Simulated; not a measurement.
# Simulated STM of tetragonal PbO, 3 layers, AA

Wanted: filled- and empty-state images of tetragonal PbO, 3 layers, AA.

Main program and level: unnamed code; plane-wave DFT, LDA, built-in PAW, in the first sound run; inputs show where later runs differ.

Report form: the programs' logs are mostly left out.

## 1. The structure

The cell holds 12 atoms: 6 Pb and 6 O. Its edges and angles: a = 4.050 Å, b = 4.050 Å, c = 51.443 Å, α = 90.0°, β = 90.0°, γ = 90.0°. Vacuum lies along c.

## 2. Relaxation

The starting cell is a guess, so the in-plane lattice and the atoms are relaxed first, with the slab cut off from its images along the normal.

Contents of input.yaml:

```yaml
crystal:
  lattice:
    - [4.05, 0.0, 0.0]
    - [0.0, 4.05, 0.0]
    - [0.0, 0.0, 51.4426406866]
  atoms:
    - { symbol: Pb, position: [0.5, 0.0, 0.400446006] }
    - { symbol: O, position: [0.0, 0.0, 0.4141915441] }
    - { symbol: O, position: [0.5, 0.5, 0.4141915441] }
    - { symbol: Pb, position: [0.0, 0.5, 0.4279370823] }
    - { symbol: Pb, position: [0.5, 0.0, 0.4862544618] }
    - { symbol: O, position: [0.0, 0.0, 0.5] }
    - { symbol: O, position: [0.5, 0.5, 0.5] }
    - { symbol: Pb, position: [0.0, 0.5, 0.5137455382] }
    - { symbol: Pb, position: [0.5, 0.0, 0.5720629177] }
    - { symbol: O, position: [0.0, 0.0, 0.5858084559] }
    - { symbol: O, position: [0.5, 0.5, 0.5858084559] }
    - { symbol: Pb, position: [0.0, 0.5, 0.599553994] }
  periodic: [true, true, false]
kpoints:
  mp_grid: { grid: [7, 7, 1] }
hamiltonian:
  xc: lda
scf:
  occupations: { method: fermi_dirac, width: 0.05 }
  convergence: { dr2_threshold: 1.0e-09 }
relax:
  f_tol: 0.015
  max_steps: 90
  cell: {}
output:
  write_potential: true
  write_density: true
  volumetric_format: npy
```

On the command line:

```
$ dft run input.yaml --threads 4 --pin off --max-ram 6144MiB --backend cpu --events-out ev --progress --plain --runs-dir out
```

It took 2.1 min on 4 threads of Arm Neoverse V2, shared host; peak memory 1.5 GiB; 8.1 min of CPU time.

Relaxation path:

```csv
step,energy less that of the first step (eV),largest force component (eV/Å),volume (Å³)
1,0.0000,5.8415,843.79
2,-5.8105,2.8369,871.59
3,-7.6616,0.5574,854.28
4,-7.8467,0.4093,825.81
5,-7.9478,0.0395,810.78
6,-7.9803,0.0562,798.50
7,-7.9819,0.0045,797.86
8,-7.9817,0.0032,798.13
9*,-7.9561,0.0036,798.13
10,-7.9583,0.0020,795.76
11*,-7.9565,0.0020,795.76
```

Relaxation steps marked * repeat the geometry before them on a plane-wave basis chosen anew for their cell, so energy and pressure can jump there.

The run keeps the 16 symmetry operations that it works with, so distortions that break them were not tested.

```csv
cell as run,before,after,change
a (Å),4.050,3.933,-2.9 %
b (Å),4.050,3.933,-2.9 %
```

The atoms that moved most (Å, along periodic axes as changes of fractional coordinates times the final cell, across vacuum about the mean position):

```csv
atom,dx,dy,dz,length
Pb1,0.000,0.000,-0.974,0.974
Pb12,0.000,0.000,0.974,0.974
O3,0.000,0.000,-0.496,0.496
O2,0.000,0.000,-0.496,0.496
O10,0.000,0.000,0.496,0.496
O11,0.000,0.000,0.496,0.496
Pb8,0.000,0.000,0.475,0.475
Pb5,0.000,0.000,-0.475,0.475
```

The lattice constant a goes from 4.050 to 3.933 Å.

## 3. Images and spectra

This step: plane-wave DFT, LDA, built-in PAW; Tersoff-Hamann images.

In the Tersoff-Hamann model the current follows the density of the states between the Fermi level and the bias, at the tip's place. That density is a faint tail, so the mesh is dense, empty bands are added and converged tightly, and narrow windows give the spectrum.

The cell differs from the one that the last finished run ended in (c 51.443 → 29.190 Å).

Contents of input.yaml:

```yaml
crystal:
  lattice:
    - [3.9330451976, 0.0, 0.0]
    - [0.0, 3.9330451976, 0.0]
    - [0.0, 0.0, 29.1898205109]
  atoms:
    - { symbol: Pb, position: [0.5, 0.0, 0.2911974055] }
    - { symbol: O, position: [0.0, 0.0, 0.3317726702] }
    - { symbol: O, position: [0.5, 0.5, 0.3317726702] }
    - { symbol: Pb, position: [0.0, 0.5, 0.3723721406] }
    - { symbol: Pb, position: [0.5, 0.0, 0.4594900359] }
    - { symbol: O, position: [0.0, 0.0, 0.5] }
    - { symbol: O, position: [0.5, 0.5, 0.5] }
    - { symbol: Pb, position: [0.0, 0.5, 0.5405099641] }
    - { symbol: Pb, position: [0.5, 0.0, 0.6276278594] }
    - { symbol: O, position: [0.0, 0.0, 0.6682273298] }
    - { symbol: O, position: [0.5, 0.5, 0.6682273298] }
    - { symbol: Pb, position: [0.0, 0.5, 0.7088025945] }
kpoints:
  mp_grid: { grid: [16, 16, 1] }
hamiltonian:
  xc: lda
scf:
  occupations: { method: fermi_dirac, width: 0.05 }
  convergence: { dr2_threshold: 1.0e-09 }
  n_extra_bands: 20
efield:
  axis: 3
  dipole_correction: true
  ramp_position: 0.97
  ramp_width: 0.06
output:
  band_densities:
    - { e_range: [-1.0, 0] }
    - { e_range: [-1.5, 0] }
    - { e_range: [-2.5, 0] }
    - { e_range: [0, 1.0] }
    - { e_range: [0, 1.5] }
    - { e_range: [0, 2.5] }
    - { e_range: [-3.0, -2.8] }
    - { e_range: [-2.8, -2.6] }
    - { e_range: [-2.6, -2.4] }
    - { e_range: [-2.4, -2.2] }
    - { e_range: [-2.2, -2.0] }
    - { e_range: [-2.0, -1.8] }
    - { e_range: [-1.8, -1.6] }
    - { e_range: [-1.6, -1.4] }
    - { e_range: [-1.4, -1.2] }
    - { e_range: [-1.2, -1.0] }
    - { e_range: [-1.0, -0.8] }
    - { e_range: [-0.8, -0.6] }
    - { e_range: [-0.6, -0.4] }
    - { e_range: [-0.4, -0.2] }
    - { e_range: [-0.2, 0.0] }
    - { e_range: [0.0, 0.2] }
    - { e_range: [0.2, 0.4] }
    - { e_range: [0.4, 0.6] }
    - { e_range: [0.6, 0.8] }
    - { e_range: [0.8, 1.0] }
    - { e_range: [1.0, 1.2] }
    - { e_range: [1.2, 1.4] }
    - { e_range: [1.4, 1.6] }
    - { e_range: [1.6, 1.8] }
    - { e_range: [1.8, 2.0] }
    - { e_range: [2.0, 2.2] }
    - { e_range: [2.2, 2.4] }
    - { e_range: [2.4, 2.6] }
    - { e_range: [2.6, 2.8] }
    - { e_range: [2.8, 3.0] }
  band_residual_tolerance: 0.0001
  dos: { projected: true, e_range: [-5, 4] }
  write_potential: true
  write_density: true
  volumetric_format: npy
```

The job ended after 61 s (4 threads; peak memory 2 GiB).

This step gave:

```
dipole along the normal  : 9.40e-6 e·Å
decay constant at -1 V   : 1.060 Å⁻¹
decay constant at -1.5 V : 1.116 Å⁻¹
decay constant at -2.5 V : 1.243 Å⁻¹
decay constant at +1 V   : 1.345 Å⁻¹
decay constant at +1.5 V : 0.6991 Å⁻¹
decay constant at +2.5 V : 0.6813 Å⁻¹
```

Tip height over the top atom over a1 and a2. Constant current at the density 1.036e-04 e/Å^3, sample bias +1.5 V.

Values in Å, 12 rows by 16 columns, each cell a mean:
```
3.50 3.50 3.49 3.47 3.45 3.44 3.42 3.41 3.41 3.41 3.43 3.44 3.46 3.48 3.49 3.50
3.52 3.51 3.50 3.49 3.47 3.45 3.44 3.43 3.42 3.43 3.44 3.46 3.48 3.49 3.51 3.51
3.53 3.53 3.52 3.51 3.49 3.47 3.46 3.45 3.45 3.45 3.46 3.48 3.50 3.51 3.53 3.53
3.55 3.55 3.54 3.53 3.51 3.50 3.48 3.47 3.47 3.48 3.49 3.50 3.52 3.53 3.55 3.55
3.57 3.57 3.56 3.54 3.53 3.51 3.50 3.49 3.49 3.50 3.51 3.52 3.53 3.55 3.56 3.57
3.58 3.57 3.56 3.55 3.54 3.52 3.51 3.50 3.50 3.50 3.51 3.53 3.54 3.56 3.57 3.57
3.57 3.57 3.56 3.55 3.53 3.52 3.51 3.50 3.50 3.50 3.51 3.53 3.54 3.56 3.57 3.57
3.56 3.56 3.55 3.54 3.52 3.51 3.49 3.49 3.48 3.49 3.50 3.51 3.53 3.54 3.56 3.56
3.55 3.54 3.53 3.52 3.50 3.49 3.47 3.46 3.46 3.47 3.48 3.49 3.51 3.52 3.54 3.54
3.53 3.52 3.51 3.50 3.48 3.46 3.45 3.44 3.44 3.44 3.45 3.47 3.49 3.50 3.52 3.52
3.51 3.50 3.49 3.48 3.46 3.44 3.43 3.42 3.41 3.42 3.43 3.45 3.47 3.49 3.50 3.51
3.50 3.50 3.49 3.47 3.45 3.43 3.42 3.40 3.40 3.41 3.42 3.44 3.46 3.48 3.49 3.50
```
Columns: a1 from 0 to 0.963; rows upwards: a2 from 0 to 0.963.

Tip height over the top atom over a1 and a2. Constant current at the density 2.219e-03 e/Å^3, sample bias +2.5 V.

Values in Å, 12 rows by 16 columns, each cell a mean:
```
3.51 3.51 3.51 3.52 3.53 3.54 3.54 3.55 3.55 3.55 3.54 3.54 3.53 3.52 3.51 3.51
3.49 3.50 3.50 3.51 3.52 3.53 3.54 3.54 3.54 3.54 3.54 3.53 3.52 3.51 3.50 3.50
3.47 3.48 3.49 3.50 3.51 3.52 3.53 3.53 3.53 3.53 3.52 3.52 3.51 3.49 3.48 3.48
3.45 3.45 3.46 3.48 3.49 3.51 3.52 3.52 3.52 3.52 3.51 3.50 3.49 3.47 3.46 3.45
3.42 3.43 3.44 3.46 3.48 3.49 3.51 3.51 3.51 3.51 3.50 3.49 3.47 3.45 3.44 3.43
3.41 3.42 3.43 3.45 3.47 3.49 3.50 3.51 3.51 3.51 3.50 3.48 3.46 3.44 3.43 3.41
3.41 3.42 3.44 3.45 3.47 3.49 3.50 3.51 3.51 3.51 3.50 3.48 3.47 3.45 3.43 3.42
3.43 3.44 3.45 3.47 3.48 3.50 3.51 3.52 3.52 3.51 3.51 3.49 3.48 3.46 3.45 3.44
3.46 3.46 3.47 3.49 3.50 3.51 3.52 3.53 3.53 3.53 3.52 3.51 3.50 3.48 3.47 3.46
3.48 3.49 3.50 3.51 3.52 3.53 3.53 3.54 3.54 3.54 3.53 3.52 3.51 3.50 3.49 3.49
3.50 3.50 3.51 3.52 3.53 3.53 3.54 3.54 3.54 3.54 3.54 3.53 3.52 3.51 3.51 3.50
3.51 3.51 3.52 3.52 3.53 3.54 3.54 3.55 3.55 3.55 3.54 3.54 3.53 3.52 3.51 3.51
```
Columns: a1 from 0 to 0.963; rows upwards: a2 from 0 to 0.963.

Tip height over the top atom over a1 and a2. Constant current at the density 3.625e-05 e/Å^3, sample bias -1.5 V.

Ten even steps from '0' (3.21 Å) to '9' (3.69 Å):
```
555444322110000001122344455
555544332210000001223344555
555554433211100111233445555
666655443221111112234455666
766665544332211223344556666
777766554433222233445566777
887776655443333334455667778
888877665544333344556677888
998887766554444445566778889
999988776655444455667788999
999988876655544555667888999
999998877665555556677889999
999998877665555556677889999
999998877665555556677889999
999998877665555556677889999
999988876655544555667888999
999988776655444455667788999
998887766554444445566778889
888877665544333344556677888
887776655443333334455667778
777766554433222233445566777
766665544332211223344556666
666655443221111112234455666
555554433211100111233445555
555544332210000001223344555
555444322110000001122344455
555443322110000001122334455
```
Columns: a1 from 0 to 0.963; rows upwards: a2 from 0 to 0.963.

Tip height over the top atom over a1 and a2. Constant current at the density 1.233e-04 e/Å^3, sample bias -2.5 V.

Ten even steps from '0' (2.99 Å) to '9' (3.76 Å):
```
555544432210000001223444555
555554433211000011233445555
666555443321111112334455566
666665544332111123344556666
777766554433222233445566777
777776655443333334455667777
888877765544333344556777888
888887766554444445566778888
999888776655444455667788899
999988877665544556677888999
999998877665555556677889999
999998887766555566778889999
999999887766555566778899999
999999887766555566778899999
999998887766555566778889999
999998877665555556677889999
999988877665544556677888999
999888776655444455667788899
888887766554444445566778888
888877765544333344556777888
777776655443333334455667777
777766554433222233445566777
666665544332111123344556666
666555443321111112334455566
555554433211000011233445555
555544432210000001223444555
555544332210000001223344555
```
Columns: a1 from 0 to 0.963; rows upwards: a2 from 0 to 0.963.

Density over a1 and a2. Constant height 3.5 Å over the top atom, sample bias -1 V.

Values in units of 1e-5 e/Å³, 12 rows by 16 columns, each cell a mean:
```
0.7 0.7 0.7 0.6 0.6 0.5 0.5 0.5 0.5 0.5 0.5 0.6 0.6 0.6 0.7 0.7
0.8 0.7 0.7 0.7 0.6 0.6 0.5 0.5 0.5 0.5 0.6 0.6 0.6 0.7 0.7 0.8
0.9 0.8 0.8 0.7 0.7 0.6 0.6 0.6 0.6 0.6 0.6 0.7 0.7 0.8 0.8 0.8
1.0 0.9 0.9 0.8 0.8 0.7 0.7 0.6 0.6 0.6 0.7 0.7 0.8 0.9 0.9 0.9
1.0 1.0 1.0 0.9 0.8 0.8 0.7 0.7 0.7 0.7 0.7 0.8 0.9 0.9 1.0 1.0
1.1 1.1 1.0 0.9 0.9 0.8 0.7 0.7 0.7 0.7 0.8 0.8 0.9 1.0 1.0 1.1
1.1 1.1 1.0 0.9 0.9 0.8 0.7 0.7 0.7 0.7 0.7 0.8 0.9 1.0 1.0 1.1
1.0 1.0 0.9 0.9 0.8 0.7 0.7 0.7 0.6 0.7 0.7 0.8 0.8 0.9 1.0 1.0
0.9 0.9 0.9 0.8 0.7 0.7 0.6 0.6 0.6 0.6 0.6 0.7 0.8 0.8 0.9 0.9
0.8 0.8 0.8 0.7 0.7 0.6 0.6 0.5 0.5 0.6 0.6 0.6 0.7 0.7 0.8 0.8
0.7 0.7 0.7 0.6 0.6 0.6 0.5 0.5 0.5 0.5 0.5 0.6 0.6 0.7 0.7 0.7
0.7 0.7 0.7 0.6 0.6 0.5 0.5 0.5 0.5 0.5 0.5 0.5 0.6 0.6 0.7 0.7
```
Columns: a1 from 0 to 0.963; rows upwards: a2 from 0 to 0.963.

Local density of states 4 A over the top atom against energy, zero at the Fermi level of the run, which the smearing sets inside the gap; values in e/(Å³ eV):

```csv
energy (eV),mean over the cell,over Pb (atom 12),over O (atom 10)
-2.90,1.1e-5,1.7e-5,9.9e-6
-2.70,5.8e-6,1.4e-5,4.2e-6
-2.50,1.7e-5,3.4e-5,1.4e-5
-2.30,1.1e-5,2.3e-5,8.7e-6
-2.10,2.3e-5,5.1e-5,1.8e-5
-1.90,1.5e-5,3.6e-5,1.2e-5
-1.70,2.0e-5,4.2e-5,1.7e-5
-1.50,3.9e-5,6.0e-5,3.7e-5
-1.30,1.6e-5,2.5e-5,1.5e-5
-1.10,2.9e-5,4.0e-5,2.8e-5
-0.90,6.4e-6,9.0e-6,6.2e-6
-0.70,6.3e-6,8.1e-6,6.2e-6
-0.50,0,0,0
-0.30,0,0,0
-0.10,0,0,0
0.10,0,0,0
0.30,0,0,0
0.50,0,0,0
0.70,3.2e-7,4.6e-9,6.0e-7
0.90,3.0e-7,3.5e-9,5.1e-7
1.10,1.4e-6,2.2e-8,2.0e-6
1.30,1.2e-4,1.3e-4,1.2e-4
1.50,2.4e-4,2.6e-4,2.4e-4
1.70,7.1e-4,7.7e-4,7.1e-4
1.90,6.3e-4,6.4e-4,6.3e-4
2.10,0.00140,9.8e-4,0.00143
2.30,0.00136,0.00122,0.00136
2.50,0.00290,0.00279,0.00291
2.70,8.8e-4,8.5e-4,8.9e-4
2.90,5.4e-4,5.6e-4,5.6e-4
```

States from 0 to 2.5 eV. Table of planar mean of the window's density by height over the top atom:

```csv
height over the top atom (Å),planar mean of the window's density (e/Å³)
1.50,0.0207
1.75,0.0167
2.00,0.0132
2.25,0.0102
2.50,0.00770
2.75,0.00574
3.00,0.00423
3.25,0.00308
3.50,0.00222
3.75,0.00159
4.00,0.00113
4.25,8.0e-4
4.50,5.6e-4
4.75,4.0e-4
5.00,2.8e-4
5.25,2.0e-4
5.50,1.4e-4
5.75,9.6e-5
6.00,6.7e-5
6.25,4.7e-5
6.50,3.3e-5
6.75,2.3e-5
```

Projected DOS per atom over height of the atomic layer and energy from the Fermi level. Layers: Pb O2 Pb Pb O2 Pb Pb O2 Pb from below.

Ten even steps from '0' (0.00 states/eV) to '9' (1.58 states/eV), each cell a mean:
```
812303218
412202214
214414412
625525526
825414528
314313413
000101000
000000000
000000000
000000000
000000000
000000000
011010110
232131232
492282294
392393293
283272382
161262161
151151151
141141141
161161161
252252252
```
Columns: height of the atomic layer (Å) from 8.5 to 20.7 (not evenly spaced); rows upwards: energy from the Fermi level (eV) from -4.97 to 3.92.

Band density in the ca plane at fractional y = 0.000, with atoms of Pb and O within 0.2 Å of it.

Values in units of 1e-2 Å⁻³, 6 rows by 16 columns, each cell a mean:
```
 0.0  0.0  0.0  0.0  0.0  0.0  0.0  0.1  0.9  0.9  0.0  0.1  0.3  3.6  1.7  0.0
 0.0  0.0  0.0  0.0  0.0  0.0  0.1  0.1  0.0  0.1  0.1  0.5  0.5  0.1  0.2  0.0
 0.0  0.0  0.0  0.0  0.0  0.0  0.1  0.0  0.0  0.0  0.1  0.7 -0.3  0.2  0.1  0.1
 0.0  0.0  0.0  0.0  0.0  0.0  0.1  0.1  0.0  0.0  0.1  0.7  0.1  0.2  0.1  0.1
 0.0  0.0  0.0  0.0  0.0  0.0  0.1  0.1  0.1  0.1  0.0  0.3  0.3  0.3  0.3  0.0
 0.0  0.0  0.0  0.0  0.0  0.0  0.0  0.1  2.0  1.5  0.0  0.0  0.4  7.1  2.9  0.0
```
Columns run along c (16.0 Å, from fractional 0.04 to 0.59 of the cell), rows up along a (3.9 Å). Atoms in or near the plane, at fractional coordinates: Pb at (0.29, 0.50), O at (0.33, 0.00), Pb at (0.46, 0.50), O at (0.50, 0.00).

Band density in the ca plane at fractional y = 0.000, with atoms of Pb and O within 0.2 Å of it.

Ten even steps from '0' (-0.02 Å⁻³) to '9' (0.22 Å⁻³), each cell a mean:
```
00000000000000000000113555110000001145621100
00000000000000001111111111110011111111111001
00000000000000011111110011100111111111111011
00000000000000011111110000001111111111110111
00000000000000011111000000001111100011100111
00000000000000011111000000001111100011100111
00000000000000011111110001001111111111111111
00000000000000011111111111100111111111111011
00000000000000001110112222110001111122311100
00000000000000000000115998210000001278931100
```
Columns run along c (16.0 Å, from fractional 0.04 to 0.59 of the cell), rows up along a (3.9 Å). Atoms in or near the plane, at fractional coordinates: Pb at (0.29, 0.50), O at (0.33, 0.00), Pb at (0.46, 0.50), O at (0.50, 0.00).

Band density in the ca plane at fractional y = 0.000, with atoms of Pb and O within 0.2 Å of it.

Values in units of 1e-1 Å⁻³, 6 rows by 16 columns, each cell a mean:
```
0.0 0.0 0.0 0.0 0.0 0.0 0.1 0.2 6.1 2.4 0.1 0.1 0.3 6.4 1.7 0.1
0.0 0.0 0.0 0.0 0.0 0.1 0.5 0.5 0.5 0.3 0.1 0.5 0.4 0.5 0.2 0.1
0.0 0.0 0.0 0.0 0.0 0.1 0.9 0.2 0.1 0.0 0.2 0.8 0.1 0.1 0.0 0.2
0.0 0.0 0.0 0.0 0.0 0.1 0.8 0.3 0.1 0.1 0.1 0.7 0.3 0.1 0.1 0.2
0.0 0.0 0.0 0.0 0.0 0.1 0.4 0.4 1.2 0.6 0.1 0.4 0.3 1.2 0.4 0.1
0.0 0.0 0.0 0.0 0.0 0.0 0.1 0.3 8.8 3.4 0.1 0.1 0.4 9.3 2.4 0.1
```
Columns run along c (16.0 Å, from fractional 0.04 to 0.59 of the cell), rows up along a (3.9 Å). Atoms in or near the plane, at fractional coordinates: Pb at (0.29, 0.50), O at (0.33, 0.00), Pb at (0.46, 0.50), O at (0.50, 0.00).

Over the biases and setpoints the corrugation runs from 0.14 to 1.3 Å.

## 4. A changed input

A run with a changed input: it repeats the earlier run that gave the images with kpoints.mp_grid.grid from [16, 16, 1] to [4, 4, 1]; its output block differs too.

input.yaml, the sections that differ from step 3:

```yaml
kpoints:
  mp_grid: { grid: [4, 4, 1] }
output:
  band_densities: [{ e_range: [-1.5, 0] }, { e_range: [0, 1.5] }]
  write_potential: true
  write_density: true
  volumetric_format: npy
# crystal, hamiltonian, scf, efield: as in step 3
```

Elapsed: 6 s, on 4 threads; peak memory 0.83 GiB; 23 s of CPU time.

```csv
quantity,this run,earlier run,difference
decay constant at -1.5 V (Å⁻¹),1.152,1.116,0.036
"corrugation at -1.5 V, setpoint from 3.5 Å (Å)",0.5244,0.4861,0.038
decay constant at +1.5 V (Å⁻¹),0.7033,0.6991,0.0042
"corrugation at +1.5 V, setpoint from 3.5 Å (Å)",0.1940,0.1763,0.018
```

What moves beyond 0.01 in its unit (for the dipole 0.5 % and 5e-5 e·Å, for corrugations under 0.1 Å a tenth of their size): corrugation at -1.5 V, setpoint from 3.5 Å (+0.0383 Å), decay constant at -1.5 V (+0.0363 Å⁻¹) and corrugation at +1.5 V, setpoint from 3.5 Å (+0.0177 Å).

The change shows in the results, which are not taken further.

## 5. The same run with other settings

This step: plane-wave DFT, LDA, built-in PAW; Tersoff-Hamann images, but for the change named below.

Another changed input: it repeats the earlier run that gave the images with kpoints.mp_grid.grid from [16, 16, 1] to [11, 11, 1], scf.occupations.method from fermi_dirac to methfessel_paxton, scf.occupations.width from 0.05 to 0.15 and hamiltonian.pseudopotentials to kind: nc; its output block differs too.

input.yaml, as its differences from that of step 4:

```diff
@@ -19,7 +19,8 @@
 kpoints:
-  mp_grid: { grid: [4, 4, 1] }
+  mp_grid: { grid: [11, 11, 1] }
 hamiltonian:
   xc: lda
+  pseudopotentials: { kind: nc }
 scf:
-  occupations: { method: fermi_dirac, width: 0.05 }
+  occupations: { method: methfessel_paxton, width: 0.15 }
   convergence: { dr2_threshold: 1.0e-09 }
```

The job ended after 2 min (4 threads; peak memory 4.8 GiB; 8 min of CPU time).

```csv
quantity,this run,earlier run,difference
decay constant at -1.5 V (Å⁻¹),1.114,1.116,-0.0014
"corrugation at -1.5 V, setpoint from 3.5 Å (Å)",0.4816,0.4861,-0.0045
decay constant at +1.5 V (Å⁻¹),0.6941,0.6991,-0.0050
"corrugation at +1.5 V, setpoint from 3.5 Å (Å)",0.1982,0.1763,0.022
```

What moves beyond 0.01 in its unit (for the dipole 0.5 % and 5e-5 e·Å, for corrugations under 0.1 Å a tenth of their size): corrugation at +1.5 V, setpoint from 3.5 Å (+0.0219 Å).

The change shows in the results, which are not taken further.

## 6. Outcome

```yaml
filled_states_sample_bias_minus_1_v_setpoint_the_mean_density_at_3p5_a: corrugation 0.42 Å, highest over Pb
filled_states_sample_bias_minus_1p5_v_setpoint_the_mean_density_at_3p5_a: corrugation 0.49 Å, highest over Pb
filled_states_sample_bias_minus_2p5_v_setpoint_the_mean_density_at_3p5_a: corrugation 0.77 Å, highest over Pb
empty_states_sample_bias_plus_1_v_setpoint_the_mean_density_at_3p5_a: corrugation 1.3 Å, highest over O
empty_states_sample_bias_plus_1p5_v_setpoint_the_mean_density_at_3p5_a: corrugation 0.18 Å, highest over Pb
empty_states_sample_bias_plus_2p5_v_setpoint_the_mean_density_at_3p5_a: corrugation 0.14 Å, highest over Pb
```

What this shows: The bright spots lie over Pb in the filled states and over O or, by bias and height, over Pb in the empty states, with corrugations from 0.14 to 1.3 Å. Between 3 and 5 Å the density falls as exp(−2κz) with κ from 0.68 to 1.35 Å⁻¹, so the current drops by a factor of 3.9 to 15 per ångström. Biases count from the Fermi level of the run, which lies in the gap, so windows that don't reach a band edge give no image. The Tersoff-Hamann model takes an s-wave tip and leaves out forces between tip and sample. Spin-orbit coupling is left out, which matters for the bands of elements this heavy.

[Logs are printed without paths, hosts, clocks, repeated set-up lines and the standing remarks that a program may print on its own settings, such as how far it seeks lower states.]

[Hosts, paths, dates, database ids (printed as entryN), source tags and the programs' standing remarks are cut or masked in the printed files.]
